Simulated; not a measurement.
# Effective band structure of Cd6SeS5 (S on 83 % of the Se sites, one arrangement), part 2 of 3

Wanted: the spectral function A(k,E) of Cd6SeS5 (S on 83 % of the Se sites, one arrangement) along the parent's path. Spin–orbit coupling is left out of the bands unless a step names it.

DFT, LDA, plane-wave PAW, default files, scalar-relativistic.

So far: The structure; Relaxing the atoms.

The structure was built from a prototype and need not be the compound's stable phase.

## Step 3: Unfolding onto the small cell

The supercell folds the bands of 6 small cells together. Projecting each state on the small cell's wave vectors undoes that and gives the initial-state part of what angle-resolved photoemission maps, without matrix elements.

The input, input.yaml:

```yaml
crystal:
  lattice:
    - [2.76833325, -2.76833325, -5.5366665]
    - [2.76833325, 5.5366665, 2.76833325]
    - [2.76833325, -2.76833325, 5.5366665]
  atoms:
    - { symbol: Cd, position: [0.6583759068, 0.3333333333, 0.0021776529] }
    - { symbol: Cd, position: [0.4900180565, -0.0089466011, 0.4973588273] }
    - { symbol: Cd, position: [0.8322979909, 0.6756132677, 0.4973588273] }
    - { symbol: Cd, position: [0.0010353424, -0.0089466011, 0.0026411727] }
    - { symbol: Cd, position: [0.3433152768, 0.6756132677, 0.0026411727] }
    - { symbol: Cd, position: [0.1749574266, 0.3333333333, 0.4978223471] }
    - { symbol: S, position: [0.7497630807, -0.0004738386, 0.25] }
    - { symbol: S, position: [0.5830189008, 0.6660378016, 0.75] }
    - { symbol: Se, position: [0.9166666667, 0.3333333333, 0.75] }
    - { symbol: S, position: [0.0835702526, 0.6671405053, 0.25] }
    - { symbol: S, position: [0.4166666667, 0.3333333333, 0.25] }
    - { symbol: S, position: [0.2503144325, 0.0006288651, 0.75] }
kpoints:
  mp_grid: { grid: [6, 6, 6] }
scf:
  occupations: { method: fermi_dirac, width: 0.05 }
  n_extra_bands: 14
hamiltonian:
  xc: lda
  pseudopotentials: { kind: paw }
output:
  forces: true
  stress: true
  efg: { contact_densities: true }
  dos:
    projected: true
    de: 0.05
    e_range: [-30, 12]
    method: { smearing: { sigma: 0.1, scheme: gaussian } }
  eigenstates:
    kpoints:
      - [0.0, 0.0, 0.0]
      - [-0.05, 0.1, -0.05]
      - [-0.1, 0.2, -0.1]
      - [-0.15, 0.3, -0.15]
      - [-0.2, 0.4, -0.2]
      - [-0.25, 0.5, -0.25]
      # [... 33 more points ...]
      - [-0.375, 0.125, -0.375]
      - [-0.4375, 0.0625, -0.4375]
    e_range: [-9.0, 4.0]
    unfold: { supercell_matrix: [[-2, 0, 1], [1, 0, 1], [0, 2, -1]] }
```

Command:

```bash
$ dft run input.yaml --threads 8 --pin off --max-ram 12288MiB --backend cpu --events-out ev --progress --plain --runs-dir out
```

Numbers of over 12 decimals in the logs are rounded to 6 here.

Log:

```text
[...]
Cd: output.efg is read without spin–orbit coupling, which moves field gradients at and beside such atoms by some per cent and up to a factor of two; PAW files take it under magnetization.noncollinear and magnetization.spin_orbit
[...]
Crystal: 12 atoms, lattice volume = 254.587 Å³
Basis set: ecut = 420 eV, 4985 PW (Γ)
Bands: 97, of which v1, the nominal top of the filled ones, is band 83 counted from 1 (82 counted from 0)
Symmetry: 4 space group operations
[...]
k-points: 68 of 216
[...]
SCF iter   1: F=—  HF=-58444.128407 eV  |F-HF|=—  |Δ(HF+E_count)|=         —  Δρ=8.73e-3  dr2=1.65e-1  ethr=1.77e-3  ⟨swp⟩=5.6  Hψ=21995  notcnv=0  defer=82
[...]
SCF iter   8: F=-58444.074455 eV  HF=-58444.074455 eV  |F-HF|=3.20e-10  |Δ(HF+E_count)|=   1.68e-8  Δρ=1.51e-6  dr2=5.27e-9  ethr=6.02e-11  ⟨swp⟩=8.6  Hψ=22999  notcnv=0
SCF 1 converged in 8 iterations: F = -58444.074455 eV  dr2 = 5.27e-9
[...]
NSCF: frozen V_eff on 41 k-points
SCF converged after 8 iterations
Free energy (F): -58444.074455 eV
[...]
Internal energy: -58444.067210 eV  (E = F + TS)
E sigma→0 (E₀):  -58444.070832 eV
Entropy (-TS):   -0.007245 eV (-0.604 meV/atom)
Fermi energy:    9.468704 eV
[...]
--- Forces (eV/Å), atoms counted from 1 ---
  atom   1  Cd     0.00591079    -0.00591079     0.00830096
  atom   2  Cd    -0.00220357     0.02175145    -0.01441379
  atom   3  Cd    -0.02175145     0.00220357    -0.01441379
  atom   4  Cd     0.02175145    -0.00220357     0.01441379
  atom   5  Cd     0.00220357    -0.02175145     0.01441379
  atom   6  Cd    -0.00591079     0.00591079    -0.00830096
  atom   7  S     -0.02880167    -0.02880167     0.00000000
  atom   8  S     -0.01543443    -0.01543443     0.00000000
  atom   9  Se     0.00000000     0.00000000     0.00000000
  atom  10  S      0.02880167     0.02880167     0.00000000
  atom  11  S     -0.00000000    -0.00000000     0.00000000
  atom  12  S      0.01543443     0.01543443     0.00000000
  max |Σ_I F_I| component: 3.47e-18 eV/Å
--- Stress (GPa, compression-positive) ---
       -6.360144       0.017718      -0.012833
        0.017718      -6.360144       0.012833
       -0.012833       0.012833      -6.358084
  P = ⅓ Tr σ = -6.3595 GPa (-63.595 kbar)
--- PAW observables at the nuclei: V_zz in 10²¹ V/m², potentials from the cell's mean, atoms counted from 1 ---
  atom   1  Cd V_zz =    -1.036179   η = 0.1846   by run symmetry: allowed
            electrostatic potential = -7706.273785 V   contact ρ = 1031706.389725 e/Å³
  atom   2  Cd V_zz =    -1.172903   η = 0.1218   by run symmetry: allowed
            electrostatic potential = -7706.307272 V   contact ρ = 1031706.593323 e/Å³
  atom   3  Cd V_zz =    -1.172903   η = 0.1218   by run symmetry: allowed
            electrostatic potential = -7706.307272 V   contact ρ = 1031706.593323 e/Å³
  atom   4  Cd V_zz =    -1.172903   η = 0.1218   by run symmetry: allowed
            electrostatic potential = -7706.307272 V   contact ρ = 1031706.593323 e/Å³
  atom   5  Cd V_zz =    -1.172903   η = 0.1218   by run symmetry: allowed
            electrostatic potential = -7706.307272 V   contact ρ = 1031706.593323 e/Å³
  atom   6  Cd V_zz =    -1.036179   η = 0.1846   by run symmetry: allowed
            electrostatic potential = -7706.273785 V   contact ρ = 1031706.389725 e/Å³
  atom   7  S  V_zz =    -0.879118   η = 0.4118   by run symmetry: allowed
            electrostatic potential = -1636.358868 V   contact ρ = 19606.241533 e/Å³
  atom   8  S  V_zz =    +0.739239   η = 0.0539   by run symmetry: allowed
            electrostatic potential = -1636.396279 V   contact ρ = 19606.264833 e/Å³
  atom   9  Se V_zz =    -0.395040   η = 0.4238   by run symmetry: allowed
            electrostatic potential = -4712.204080 V   contact ρ = 261628.416679 e/Å³
  atom  10  S  V_zz =    -0.879118   η = 0.4118   by run symmetry: allowed
            electrostatic potential = -1636.358868 V   contact ρ = 19606.241533 e/Å³
  atom  11  S  V_zz =    -1.441601   η = 0.9633   by run symmetry: allowed
            electrostatic potential = -1636.370991 V   contact ρ = 19606.214492 e/Å³
  atom  12  S  V_zz =    +0.739239   η = 0.0539   by run symmetry: allowed
            electrostatic potential = -1636.396279 V   contact ρ = 19606.264833 e/Å³
--- Band table (eV; the first three rows and the last of 68) ---
  k-point 0: bands = [... 79 lower, 8.5845, 8.6474, 9.3146, 9.3193, 9.7756, 11.8506, 11.8663, 12.5436, ... 10 higher]
  k-point 1: bands = [... 79 lower, 8.6188, 8.6258, 9.2617, 9.2619, 10.5011, 12.1619, 12.2075, 12.2080, ... 10 higher]
  k-point 2: bands = [... 79 lower, 8.7292, 8.7324, 9.1247, 9.1274, 11.5111, 11.8432, 11.8723, 12.5692, ... 10 higher]
  k-point 67: bands = [... 79 lower, 8.3756, 8.8148, 9.0901, 9.2071, 11.0396, 11.5056, 11.9345, 12.8472, ... 10 higher]
```

The job ended after 8.8 s (8 threads of AMD EPYC 9B45 (Zen 5), shared host; peak memory 2 GiB; 63 s of CPU time).

Reading the cycles: dr2 is the Hartree energy of the density residual (eV), the measure of convergence; HF is the Harris–Foulkes estimate of the energy, which meets the free energy F at convergence.

This step gave:

```
pressure                                       : -6.359 GPa
zero of energy                                 : Fermi level
share of occupied states in no projected shell : 0.0105 of the occupied states in the window
DOS at the Fermi level                         : 0.5698 states/eV/cell
```

A(k,E), total over k along the path and E. Zero: Fermi level.

Values in eV⁻¹, 12 rows by 16 columns, each cell a mean:
```
0.0 0.4 0.0 0.0 0.0 0.0 0.6 0.4 0.0 0.0 0.4 0.9 0.6 0.8 0.5 0.0
0.1 0.5 0.4 0.0 0.0 0.4 0.2 0.0 0.4 0.1 0.4 0.1 0.0 0.0 0.4 0.0
0.5 0.1 0.4 0.0 0.3 0.5 0.0 0.0 0.5 0.5 0.2 0.0 0.0 0.0 0.1 0.3
0.5 0.1 0.1 0.8 0.6 0.0 0.3 0.7 0.2 0.5 0.3 1.3 1.0 0.0 0.0 0.6
2.3 1.4 0.2 0.1 0.1 0.3 0.6 0.4 1.8 2.3 1.5 0.5 0.8 0.5 0.0 0.1
0.4 0.9 1.7 1.7 1.1 0.6 0.2 0.7 0.5 0.3 0.2 0.0 0.1 0.8 0.1 1.1
0.0 0.5 0.6 0.2 0.8 0.4 0.8 0.4 0.3 0.0 0.4 0.0 0.0 0.6 2.0 0.7
0.0 0.0 0.4 0.9 0.9 1.5 0.9 0.6 0.0 0.0 0.3 0.3 0.1 0.6 0.7 0.9
0.0 0.0 0.0 0.1 0.1 0.1 0.1 0.0 0.0 0.0 0.0 0.6 0.9 0.4 0.1 0.1
0.1 0.1 0.1 0.1 0.1 0.1 0.1 0.1 0.1 0.1 0.1 0.1 0.1 0.1 0.1 0.1
1.0 1.2 2.1 2.9 2.7 2.3 1.8 1.4 1.0 1.0 1.1 1.5 1.6 1.9 2.2 2.7
3.6 3.4 2.4 1.6 1.8 2.2 2.7 3.1 3.5 3.6 3.4 3.1 2.9 2.7 2.4 1.8
```
Columns: k along the path (Å⁻¹) from 0 to 5.09 (not evenly spaced); rows upwards: E (eV) from -8.7 to 3.7.

Peaks of A(k,E) at the labelled points: for each region the eleven nearest the zero at most, each over 6 % of that point's highest, and the highest may be left out; weight and spread sum the levels within three half widths or 0.3 eV, so near peaks share levels. Peaks of the spectral function:

| point | weight on | E (eV) | A (1/eV) | weight near the peak | rms spread of levels (eV) |
| --- | --- | --- | --- | --- | --- |
| Γ | total | -7.82 | 18.8 | 4.93 | 0.035 |
| Γ | total | -0.88 | 9.722 | 2.933 | 0.063 |
| Γ | total | 0.3 | 3.957 | 0.987 | 0 |
| X | total | -7.96 | 4.821 | 2.119 | 0.122 |
| X | total | -7.7 | 6.164 | 4.036 | 0.166 |
| X | total | -7.56 | 8.624 | 2.955 | 0.078 |
| X | total | -6.94 | 3.894 | 0.939 | 0 |
| X | total | -4.38 | 3.839 | 0.967 | 0.01 |
| X | total | -2.28 | 7.79 | 1.978 | 0.013 |
| X | total | -0.28 | 3.945 | 0.993 | 0.011 |
| U | total | -7.9 | 8.15 | 3.149 | 0.11 |
| U | total | -7.68 | 6.781 | 3.974 | 0.136 |
| U | total | -7.2 | 4.059 | 0.97 | 0.04 |
| U | total | -3.74 | 6.992 | 1.965 | 0.043 |
| U | total | -1.56 | 3.868 | 0.974 | 0.013 |
| U | total | 1.64 | 3.901 | 0.981 | 0 |
| K | total | -7.9 | 8.246 | 3.165 | 0.11 |
| K | total | -7.68 | 6.607 | 3.971 | 0.137 |
| K | total | -7.2 | 3.971 | 0.971 | 0.044 |
| K | total | -3.76 | 7.313 | 1.972 | 0.022 |
| K | total | -1.56 | 3.841 | 0.97 | 0.008 |
| K | total | 1.64 | 3.895 | 0.983 | 0 |
| L | total | -8.08 | 10.31 | 3.004 | 0.053 |
| L | total | -7.62 | 8.046 | 2.136 | 0.067 |
| L | total | -5.06 | 3.892 | 0.982 | 0 |
| L | total | -0.16 | 7.598 | 1.932 | 0.006 |
| L | total | 3 | 2.315 | 1.007 | 0.086 |
| L | total | 3.14 | 2.567 | 0.992 | 0.074 |
| W | total | -7.82 | 9.154 | 4.043 | 0.144 |
| W | total | -7.56 | 4.936 | 3.037 | 0.126 |
| W | total | -7.1 | 3.968 | 0.954 | 0.026 |
| W | total | -3.34 | 8.177 | 2.944 | 0.107 |
| W | total | -3.12 | 4.771 | 2.954 | 0.109 |
| W | total | 2.98 | 3.659 | 0.975 | 0.042 |

The DOS has structure finer than the step of the table below, so its rows give means over 1 eV, whole bins alone (the curve runs from -14.6 to 5.78 eV). Peaks (eV: height): total -11.9: 27.3, -7.9: 118; Cd 4d -7.9: 112; S 3p -4.1: 7.25, -2.2: 6.85, -1.8: 9.43, -1.3: 7.44; S 3s -11.9: 22.7; Cd 5s -4.1: 2.84, 2.8: 2.43, 3.1: 3.44, 3.5: 2.72.

* holds the states left over by the projection beside any projected weight of its own. The DOS by E, zero at the Fermi level; means over each step; 7 of 8 lines; values in states/eV/cell:

| E (eV) | total | Cd 4d | S 3p | S 3s | Cd 5s | Se 4p | Se 4s |
| --- | --- | --- | --- | --- | --- | --- | --- |
| -14 | 0 | 0 | 0 | 0 | 0 | 0 | 0 |
| -13 | 1.09 | 0.00977 | 0.00544 | 0.419 | 0.276 | 8.7e-4 | 0.377 |
| -12 | 10.9 | 0.737 | 0.0337 | 8.03 | 0.685 | 0.0113 | 1.37 |
| -11 | 2.8e-4 | 0 | 0 | 2.5e-4 | 0 | 0 | 3.1e-6 |
| -10 | 0 | 0 | 0 | 0 | 0 | 0 | 0 |
| -9 | 0 | 0 | 0 | 0 | 0 | 0 | 0 |
| -8 | 53.4 | 51.5 | 1.27 | 0.156 | 0.165 | 0.234 | 0.0309 |
| -7 | 6.55 | 5.99 | 0.100 | 0.354 | 0.0188 | 0.0216 | 0.0540 |
| -6 | 0 | 0 | 0 | 0 | 0 | 0 | 0 |
| -5 | 2.37 | 0.201 | 1.15 | 0.0354 | 0.769 | 0.199 | 0.00561 |
| -4 | 8.19 | 0.430 | 4.46 | 0.324 | 1.94 | 0.856 | 0.0511 |
| -3 | 5.18 | 0.171 | 3.43 | 0.152 | 0.581 | 0.630 | 0.0267 |
| -2 | 8.46 | 0.264 | 6.38 | 0.0606 | 0.288 | 1.07 | 0.0109 |
| -1 | 8.96 | 0.374 | 6.73 | 0.0260 | 0.0857 | 1.41 | 0.00417 |
| 0 | 3.19 | 0.161 | 2.04 | 0.0179 | 0.274 | 0.629 | 0.00308 |
| 1 | 1.19 | 0.00338 | 0.224 | 0.0495 | 0.737 | 0.0541 | 0.00855 |
| 2 | 2.50 | 0.0123 | 0.581 | 0.0885 | 1.30 | 0.125 | 0.0154 |
| 3 | 5.47 | 0.0335 | 1.29 | 0.161 | 2.34 | 0.281 | 0.0269 |
| 4 | 3.13 | 0.0104 | 0.481 | 0.0502 | 0.862 | 0.114 | 0.00830 |
| 5 | 4.84 | 0.00623 | 0.326 | 0.0193 | 0.427 | 0.0661 | 0.00302 |

This run's widths, added to any smearing of the DOS itself: Gaussian 0.3 eV, Lorentzian 0.05 eV. Table of intensity by binding energy, zero at the Fermi level; values in % of the maximum within 13 eV:

| binding energy (eV) | 21.2 eV | 60 eV | 1486.7 eV | 8047.8 eV |
| --- | --- | --- | --- | --- |
| -1.0 | 0.0558 | 0.0130 | 0.0164 | 0.0224 |
| -0.5 | 0.111 | 0.0206 | 0.0275 | 0.0386 |
| 0.0 | 1.93 | 0.247 | 0.377 | 0.557 |
| 0.5 | 8.54 | 1.05 | 1.60 | 2.31 |
| 1.0 | 9.59 | 1.14 | 1.70 | 2.41 |
| 1.5 | 8.68 | 1.05 | 1.53 | 2.18 |
| 2.0 | 8.77 | 1.02 | 1.53 | 2.34 |
| 2.5 | 6.51 | 0.767 | 1.20 | 2.15 |
| 3.0 | 4.42 | 0.570 | 0.950 | 2.10 |
| 3.5 | 3.34 | 0.511 | 0.877 | 2.22 |
| 4.0 | 7.95 | 1.24 | 2.09 | 5.34 |
| 4.5 | 5.08 | 0.981 | 1.55 | 4.15 |
| 5.0 | 1.64 | 0.428 | 0.602 | 1.47 |
| 5.5 | 0.189 | 0.123 | 0.133 | 0.172 |
| 6.0 | 0.219 | 0.190 | 0.195 | 0.214 |
| 6.5 | 0.425 | 0.409 | 0.414 | 0.436 |
| 7.0 | 4.42 | 4.46 | 4.59 | 5.03 |
| 7.5 | 52.0 | 52.8 | 52.9 | 53.4 |
| 8.0 | 76.6 | 75.8 | 75.9 | 76.0 |
| 8.5 | 1.98 | 1.95 | 1.96 | 1.97 |
| 9.0 | 0.409 | 0.404 | 0.408 | 0.423 |
| 9.5 | 0.196 | 0.193 | 0.198 | 0.216 |
| 10.0 | 0.116 | 0.116 | 0.123 | 0.150 |
| 10.5 | 0.0776 | 0.0806 | 0.0934 | 0.140 |
| 11.0 | - | 0.0694 | 0.100 | 0.210 |
| 11.5 | - | 0.328 | 0.811 | 2.37 |
| 12.0 | - | 2.75 | 7.58 | 24.9 |
| 12.5 | - | 0.394 | 1.75 | 8.74 |
| 13.0 | - | 0.0622 | 0.226 | 1.02 |
| 13.5 | - | 0.0234 | 0.0398 | 0.109 |
| 14.0 | - | 0.0176 | 0.0257 | 0.0590 |
| 14.5 | - | 0.0143 | 0.0193 | 0.0394 |

Maxima picked by a test of local sharpness, so broad peaks and shoulders can be missing; peaks within 0.45 eV of a curve's cut are left out. Valence peaks, by row:

| photon energy (eV) | binding energy (eV) | height (% of the maximum within 13 eV) | main shell | its share (%) |
| --- | --- | --- | --- | --- |
| 21.2 | 7.85 | 100 | Cd 4d | 97.08 |
| 21.2 | 4.1 | 8.597 | S 3p | 66.99 |
| 21.2 | 1.8 | 9.671 | S 3p | 72.34 |
| 60 | 7.8 | 100 | Cd 4d | 99.77 |
| 1487 | 11.9 | 8.291 | S 3s | 72.15 |
| 1487 | 7.8 | 100 | Cd 4d | 99.51 |
| 8048 | 11.95 | 26.32 | S 3s | 74.17 |
| 8048 | 7.8 | 100 | Cd 4d | 98.76 |
| 8048 | 4.15 | 5.884 | Cd 5s | 52.64 |

The intensity has structure finer than the step of the table below, so its rows give means over 0.5 eV, whole bins alone (the curve runs from -14.6 to 1.38 eV). Peaks (eV: height): S K-beta -7.92: 20.9, -4.12: 68.6, -1.73: 100.0; S K-beta, E along x -7.92: 20.9, -4.12: 68.5, -1.32: 100; S K-beta, E along y -7.92: 20.9, -4.12: 68.5, -1.32: 100; S K-beta, E along z -7.92: 20.9, -4.12: 68.7, -1.73: 100; S L2,3 -11.93: 97.3.

Shapes are the site's partial DOS without matrix elements, which overweights lines from ligand s bands. Intensity against emission energy less the core level's binding energy, zero at the Fermi level; means over each step; 7 of 10 lines; values in % of the unpolarised maximum:

| emission energy less the core level's binding energy (eV) | S K-beta | S K-beta, E along x | S K-beta, E along y | S K-beta, E along z | S L2,3 | Se K-beta valence | Se K-beta valence, E along x |
| --- | --- | --- | --- | --- | --- | --- | --- |
| -14.0 | 0.365 | 0.365 | 0.365 | 0.365 | 0.113 | 2.14 | 2.13 |
| -13.5 | 0.424 | 0.424 | 0.424 | 0.423 | 0.222 | 2.41 | 2.41 |
| -13.0 | 0.548 | 0.548 | 0.548 | 0.547 | 1.94 | 2.76 | 2.75 |
| -12.5 | 0.818 | 0.819 | 0.819 | 0.815 | 11.4 | 3.16 | 3.16 |
| -12.0 | 0.980 | 0.984 | 0.984 | 0.973 | 67.5 | 3.57 | 3.57 |
| -11.5 | 0.819 | 0.820 | 0.820 | 0.816 | 14.4 | 3.98 | 3.97 |
| -11.0 | 0.814 | 0.815 | 0.815 | 0.813 | 0.558 | 4.48 | 4.47 |
| -10.5 | 0.954 | 0.955 | 0.955 | 0.954 | 0.213 | 5.21 | 5.20 |
| -10.0 | 1.21 | 1.21 | 1.21 | 1.21 | 0.117 | 6.28 | 6.27 |
| -9.5 | 1.68 | 1.68 | 1.68 | 1.68 | 0.0771 | 7.89 | 7.87 |
| -9.0 | 2.83 | 2.83 | 2.83 | 2.82 | 0.0606 | 10.3 | 10.3 |
| -8.5 | 7.36 | 7.37 | 7.37 | 7.34 | 0.0771 | 13.5 | 13.5 |
| -8.0 | 18.4 | 18.4 | 18.4 | 18.4 | 0.832 | 16.4 | 16.4 |
| -7.5 | 12.3 | 12.2 | 12.2 | 12.3 | 2.90 | 17.5 | 17.5 |
| -7.0 | 5.79 | 5.78 | 5.78 | 5.79 | 2.01 | 17.9 | 17.9 |
| -6.5 | 4.49 | 4.49 | 4.49 | 4.49 | 0.0878 | 19.6 | 19.6 |
| -6.0 | 5.58 | 5.59 | 5.59 | 5.58 | 0.0339 | 23.8 | 23.7 |
| -5.5 | 9.92 | 9.93 | 9.93 | 9.89 | 0.0313 | 31.4 | 31.3 |
| -5.0 | 25.0 | 25.1 | 25.1 | 24.9 | 0.164 | 42.7 | 42.6 |
| -4.5 | 52.3 | 52.3 | 52.3 | 52.3 | 1.02 | 55.6 | 55.6 |
| -4.0 | 64.9 | 64.8 | 64.8 | 64.9 | 2.07 | 66.0 | 66.1 |
| -3.5 | 52.5 | 52.5 | 52.5 | 52.6 | 1.37 | 72.9 | 72.9 |
| -3.0 | 59.5 | 59.6 | 59.6 | 59.3 | 0.910 | 79.9 | 79.8 |
| -2.5 | 77.7 | 77.7 | 77.7 | 77.8 | 0.551 | 88.1 | 88.1 |
| -2.0 | 95.0 | 95.0 | 95.0 | 95.0 | 0.329 | 95.5 | 95.5 |
| -1.5 | 99.8 | 99.8 | 99.8 | 99.6 | 0.236 | 99.5 | 99.5 |
| -1.0 | 95.4 | 95.4 | 95.4 | 95.3 | 0.166 | 97.4 | 97.4 |
| -0.5 | 74.7 | 74.6 | 74.6 | 75.0 | 0.103 | 86.2 | 86.3 |
| 0.0 | 35.9 | 35.7 | 35.7 | 36.2 | 0.0228 | 67.0 | 67.2 |
| 0.5 | 12.8 | 12.8 | 12.8 | 12.9 | 0.00611 | 47.2 | 47.4 |
| 1.0 | 6.55 | 6.54 | 6.54 | 6.57 | 0.00482 | 32.6 | 32.7 |

Sums over each group's atoms; left-over states aren't shared out by site. Site centres, by row:

| group | element | shell | occupied states | centre of occupied part (eV) | centre up to the window's top (eV) |
| --- | --- | --- | --- | --- | --- |
| Cd1 | Cd | 5s | 1.612 | -5.656 | -1.033 |
| Cd1 | Cd | 4d | 19.96 | -7.703 | -7.69 |
| Cd2 | Cd | 5s | 3.235 | -5.627 | -1.008 |
| Cd2 | Cd | 4d | 39.92 | -7.673 | -7.661 |
| S7 | S | 3s | 3.824 | -11.21 | -10.67 |
| S7 | S | 3p | 10.22 | -2.549 | -1.952 |
| S8 | S | 3s | 3.826 | -11.19 | -10.66 |
| S8 | S | 3p | 10.23 | -2.537 | -1.956 |
| Se9 | Se | 4s | 1.926 | -11.62 | -11.15 |
| Se9 | Se | 4p | 5.046 | -2.396 | -1.767 |
| S11 | S | 3s | 1.912 | -11.21 | -10.67 |
| S11 | S | 3p | 5.112 | -2.54 | -1.947 |

Shapes are the site's partial DOS without matrix elements, which overweights lines from ligand s bands. Emission peaks, by row:

| line | energy (eV) | height (%) |
| --- | --- | --- |
| S K-beta | -7.95 | 20.94 |
| S K-beta | -4.1 | 68.69 |
| S K-beta | -1.75 | 100 |
| S K-beta, E along x | -7.95 | 20.94 |
| S K-beta, E along x | -4.1 | 68.62 |
| S K-beta, E along x | -1.35 | 100 |
| S K-beta, E along y | -7.95 | 20.94 |
| S K-beta, E along y | -4.1 | 68.62 |
| S K-beta, E along y | -1.35 | 100 |
| S K-beta, E along z | -7.9 | 20.94 |
| S K-beta, E along z | -4.1 | 68.84 |
| S K-beta, E along z | -1.75 | 100.3 |
| S L2,3 | -11.9 | 100 |
| Se K-beta valence | -1.35 | 100 |
| Se K-beta valence, E along x | -1.35 | 99.96 |
| Se K-beta valence, E along y | -1.35 | 99.96 |
| Se K-beta valence, E along z | -1.4 | 100 |
| Se L3-N1 | -12.3 | 100 |
| Se L3-N1 | -7.4 | 6.123 |

The spectra weight each projected shell by its atomic cross section (Dirac–Hartree–Slater) and angular factor, for unpolarised light with the analyser at 45° from the beam. Broadening, on top of any smearing of the DOS itself: a Gaussian of 0.3 eV and a Lorentzian of 0.05 eV plus 0 times the binding energy (full widths), Fermi edge at 20 K. Curves are cut 10 eV under the photon energy, above any shell that the free atom's threshold puts out of reach, or at the lower edge of the window: 10.8 eV at 21.2 eV, 14.7 eV at 60 eV, 14.7 eV at 1486.7 eV and 14.7 eV at 8047.8 eV. A star in tables and legends marks shells that hold the states left over by the projection (1.1 % of the filled ones), a stand-in for orbitals that the files don't project on. Dipole terms alone, which is rough above 3 keV; no background, satellites or final-state effects.

How the area divides among the shells (%):

| shell | 21.2 eV | 60 eV | 1486.7 eV | 8047.8 eV |
| --- | --- | --- | --- | --- |
| Cd 5s | 0.0 | 0.1 | 0.9 | 6.0 |
| Cd 4d | 66.4 | 95.0 | 87.5 | 69.0 |
| S 3s | 0.0 | 1.2 | 4.8 | 12.7 |
| S 3p | 24.3 | 3.4 | 3.8 | 2.4 |
| Se 4s | 0.0 | 0.1 | 1.1 | 5.7 |
| Se 4p | 9.1 | 0.2 | 1.9 | 3.9 |

States with weight above 0.08 nearest the zero at Γ of the zone, within the window kept, -8.1 to 4.0 eV (levels that the program groups as degenerate share a row):

| E (eV) | weight, total |
| --- | --- |
| -7.82 | 0.85 |
| -7.81 | 0.87 |
| -7.81 | 0.88 |
| -7.81 | 0.79 |
| -7.80 | 0.13 |
| -1.07 | 0.26 |
| -0.89 | 0.97 |
| -0.88 | 0.97 |
| -0.82 | 0.73 |
| 0.31 | 0.99 |

States with weight above 0.08 nearest the zero at X of the zone, within the window kept, -8.1 to 4.0 eV (levels that the program groups as degenerate share a row):

| E (eV) | weight, total |
| --- | --- |
| -7.96 | 0.81 |
| -7.95 | 0.09 |
| -7.71 | 0.93 |
| -7.56 | 0.92 |
| -7.55 | 0.92 |
| -6.93 | 0.94 |
| -4.37 | 0.97 |
| -2.28 | 0.98 |
| -2.27 | 0.98 |
| -0.28 | 0.98 |

States with weight above 0.08 nearest the zero at U of the zone, within the window kept, -8.1 to 4.0 eV (levels that the program groups as degenerate share a row):

| E (eV) | weight, total |
| --- | --- |
| -7.87 | 0.21 |
| -7.70 | 0.42 |
| -7.68 | 0.48 |
| -7.59 | 0.12 |
| -7.59 | 0.76 |
| -7.19 | 0.92 |
| -3.76 | 0.93 |
| -3.72 | 0.91 |
| -1.56 | 0.97 |
| 1.64 | 0.98 |

States with weight above 0.08 nearest the zero at K of the zone, within the window kept, -8.1 to 4.0 eV (levels that the program groups as degenerate share a row):

| E (eV) | weight, total |
| --- | --- |
| -7.88 | 0.90 |
| -7.69 | 0.92 |
| -7.65 | 0.09 |
| -7.58 | 0.85 |
| -7.21 | 0.64 |
| -7.17 | 0.31 |
| -3.78 | 0.98 |
| -3.73 | 0.98 |
| -1.57 | 0.97 |
| 1.63 | 0.98 |

The largest force component on a free atom is 0.029 eV/Å, so the atoms are at rest for these settings too. At the Fermi level the DOS is 0.57 states/eV a cell, a small value.

(Continued in part 3 of 3.)

[Logs are printed without paths, hosts, clocks, repeated set-up lines and the standing remarks that a program may print on its own settings, such as how far it seeks lower states.]

[Hosts, paths, dates, database ids (printed as entryN), source tags and the programs' standing remarks are cut or masked in the printed files.]

[Maps of the electrostatic potential energy from the program leave out the sawtooth potential of an applied field or a dipole correction, so their vacuum need not be flat; work functions include it.]
